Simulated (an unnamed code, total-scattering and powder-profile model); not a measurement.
**SrNiS3: G(r) from the structure**

Space group Pm-3m (no. 221), a = 4.6059 Å.

| site | atom | x | y | z |
| --- | --- | --- | --- | --- |
| 1a | Sr | 0 | 0 | 0 |
| 1b | Ni | 1/2 | 1/2 | 1/2 |
| 3c | S | 1/2 | 0 | 1/2 |

A made-up structure: cell and coordinates come from a PBE relaxation of a made-up starting structure.

G(r) = 4πr[ρ(r) − ρ₀] is calculated in real space: each pair gives a Gaussian of variance (Ui + Uj)(1 − δ₂/r² + Qbroad²r²) and weight bi bj/⟨b⟩², damped by exp(−(Qdamp r)²/2) and cut at Qmax. Settings: X-ray weights (bi = Z), Uiso Sr 0.004, Ni 0.0044, S 0.0046 Å², Qmax 25 Å⁻¹, Qdamp 0.04 Å⁻¹, Qbroad 0.01 Å⁻¹, δ₂ 0 Å², r up to 12.0 Å.

Predict G(r) up to 12 Å.

| maximum (Å) | G (Å⁻²) | heaviest pairs near it |
| --- | --- | --- |
| 2.30 | 2.2 | Ni–S 2.303 Å, 6 per Ni on average |
| 3.26 | 8.0 | Sr–S 3.257 Å, 12 per Sr on average; S–S 3.257 Å, 8 per S on average |
| 3.99 | 4.3 | Sr–Ni 3.989 Å, 8 per Sr on average |

Weights bi bj/⟨b⟩² an atom pair: Sr–Sr 2.78, Sr–Ni 2.05, Sr–S 1.17, Ni–Ni 1.51, Ni–S 0.86, S–S 0.49.

Maxima of clear prominence from the shortest distance on, r in Å (G in Å⁻²): 2.30 (2.2), 3.26 (8.0), 3.99 (4.3), 4.60 (3.5), 5.15 (3.2), 5.64 (8.0), 6.51 (4.7), 6.91 (1.7), 7.28 (4.4), 7.64 (5.8), 7.98 (0.0), 8.30 (-1.0), 8.62 (9.3), 9.21 (-2.2), 9.49 (1.3), 9.76 (3.8), 10.03 (1.9), 10.30 (4.5), 11.30 (2.7), 11.75 (8.7).

Measured cost: 6.7 s on 4 threads of Arm Neoverse V1, shared host (unnamed code, cell relaxation, PBE, spin-polarised, SrNiS3, 5 atoms, k-mesh 6×6×6, cutoff 420 eV).

[A formula made up here can match a known compound.]
